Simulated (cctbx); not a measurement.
**Solving a structure by charge flipping**

Cell a = 4.7420 Å, b = 4.7420 Å, c = 7.4650 Å, α = 90.00°, β = 90.00°, γ = 120.00°; space group P6_3/mmc (no. 194); content W4 Ni6 Ti2.

The data are simulated with cctbx, not measured: Mo Kα, λ = 0.71073 Å, to d = 0.8 Å, 80 % of the full sphere, strongest reflection 5000 counts, noise from counting, a 3 % proportional error and a noise floor of 2 counts (s.d.); no absorption.

Charge flipping in P1 on normalised amplitudes to 0.9 Å, δ = 0.9 σ, 20 % of the reflections treated as weak, 600 cycles:

```text
cycle      R  skewness
    0  0.554     0.36
   50  0.250     3.59
  100  0.259     3.61
  150  0.253     3.63
  200  0.251     3.50
  250  0.258     3.63
  300  0.243     3.59
  350  0.254     3.59
  400  0.259     3.62
  450  0.256     3.67
  500  0.258     3.59
  550  0.253     3.60
origin shift          correlation  skewness
 0.285  0.108  0.473      0.971      5.51
 0.291  0.107  0.143      0.952      4.24
 0.006  0.343  0.167      0.884      0.51
 0.974  0.468  0.471      0.913      2.94
taken: symmetry correlation 0.971, skewness 5.51
peak      x       y       z  mult  height/sigma
Q1    0.3333  0.6667  0.5642    4     12.3
Q2    0.1625  0.3251  0.2500    6      3.2
Q3    0.0000  0.0000  0.0000    2      1.4
Q4    0.3333  0.6667  0.7500    2      1.4
Q5    0.0709  0.3610  0.5938   24      0.8
Q6    0.0000  0.5000  0.0000    6      0.7
Q7    0.0000  0.0000  0.6372    4      0.7
Q8    0.3333  0.6667  0.2500    2      0.5
```

The origin is taken among those within 0.04 of the best correlation, by the skewness of the map.

It took 0.69 s on 1 thread of Arm Neoverse N1, with other jobs on the host, peak memory 0.07 GiB.

**Question.** Which peaks are atoms, and which elements?

Heights go roughly as Z and multiplicities must add up to the content. First model: Q1 = W1 (4 in the cell, height 12.3), Q2 = Ni1 (6 in the cell, height 3.2) and Q3 = Ti1 (2 in the cell, height 1.4). Against the true structure, Q1 is W, Q2 is Ni and Q3 is Ti; the other peaks are not atoms.

Least squares on F², isotropic:

```text
Rint 0.036, 74 unique reflections to 0.80 A
cycle     R1     wR2    GooF  max shift (A)
   1  0.1561  0.4041  21.180   0.11794
   2  0.0080  0.0194   1.015   0.00001
final R1 0.0080 wR2 0.0194 GooF 1.015  parameters 5  data/parameter 14.8
atom        x        y        z      Ueq    occ   su(xyz)  su(Uiso or U11)
W1     0.33333  0.66667  0.56829   0.0161  1.000  0.00005  0.0001
Ni1    0.17691  0.35382  0.25000   0.0119  1.000  0.00018  0.0002
Ti1    0.00000  0.00000  0.00000   0.0156  1.000  0.00000  0.0004
difference map: max 0.70 min -0.56 rms 0.17
Q1    0.2508  0.5016  0.7500    6    0.70  1.52 A from W1
Q2    0.1053  0.2106  0.1774   12    0.50  0.80 A from Ni1
Q3    0.9938  0.4969  0.2500    6    0.46  1.34 A from Ni1
Q4    0.0784  0.3970  0.1178   24    0.39  1.15 A from Ni1
Q5    0.1507  0.5754  0.0443   12    0.32  1.13 A from W1
```

Anisotropic refinement:

```text
Rint 0.036, 74 unique reflections to 0.80 A
cycle     R1     wR2    GooF  max shift (A)
   1  0.0080  0.0194   1.046   0.00012
   2  0.0073  0.0171   0.921   0.00000
final R1 0.0073 wR2 0.0171 GooF 0.921  parameters 9  data/parameter 8.2
atom        x        y        z      Ueq    occ   su(xyz)  su(Uiso or U11)
W1     0.33333  0.66667  0.56830   0.0161  1.000  0.00004  0.0002
Ni1    0.17692  0.35385  0.25000   0.0119  1.000  0.00017  0.0003
Ti1    0.00000  0.00000  0.00000   0.0156  1.000  0.00000  0.0006
difference map: max 0.74 min -0.48 rms 0.15
Q1    0.2473  0.4945  0.7500    6    0.74  1.53 A from W1
Q2    0.0904  0.1807  0.1719   12    0.50  0.92 A from Ni1
Q3    0.9903  0.4952  0.2500    6    0.40  1.35 A from Ni1
Q4    0.0767  0.3895  0.1113   24    0.40  1.19 A from Ni1
Q5    0.3333  0.6667  0.7500    2    0.35  1.36 A from W1
Q6    0.1414  0.5707  0.0464   12    0.31  1.16 A from W1
```

**Reading.** The refinement ends at R1 = 0.0073, wR2 = 0.0171, GooF = 0.92, with difference density between -0.48 and 0.74 e/Å³. Every site matches the true model in element, within 0.001 Å r.m.s., up to an allowed shift of origin.

True model:

| atom | mult. | x | y | z | Ueq (Å²) |
| --- | --- | --- | --- | --- | --- |
| W1 | 4 | 2/3 | 1/3 | 0.0683 | 0.0162 |
| Ni1 | 6 | 0.8231 | 0.1769 | 3/4 | 0.0120 |
| Ti1 | 2 | 0 | 0 | 0 | 0.0161 |

The model is made up (kin elements in a known structure type, no relaxation), so it says nothing on whether the phase exists.

[Middle refinement cycles are left out of these outputs.]

[Logs are printed without paths, hosts, clocks, repeated set-up lines and the standing remarks that a program may print on its own settings, such as how far it seeks lower states.]
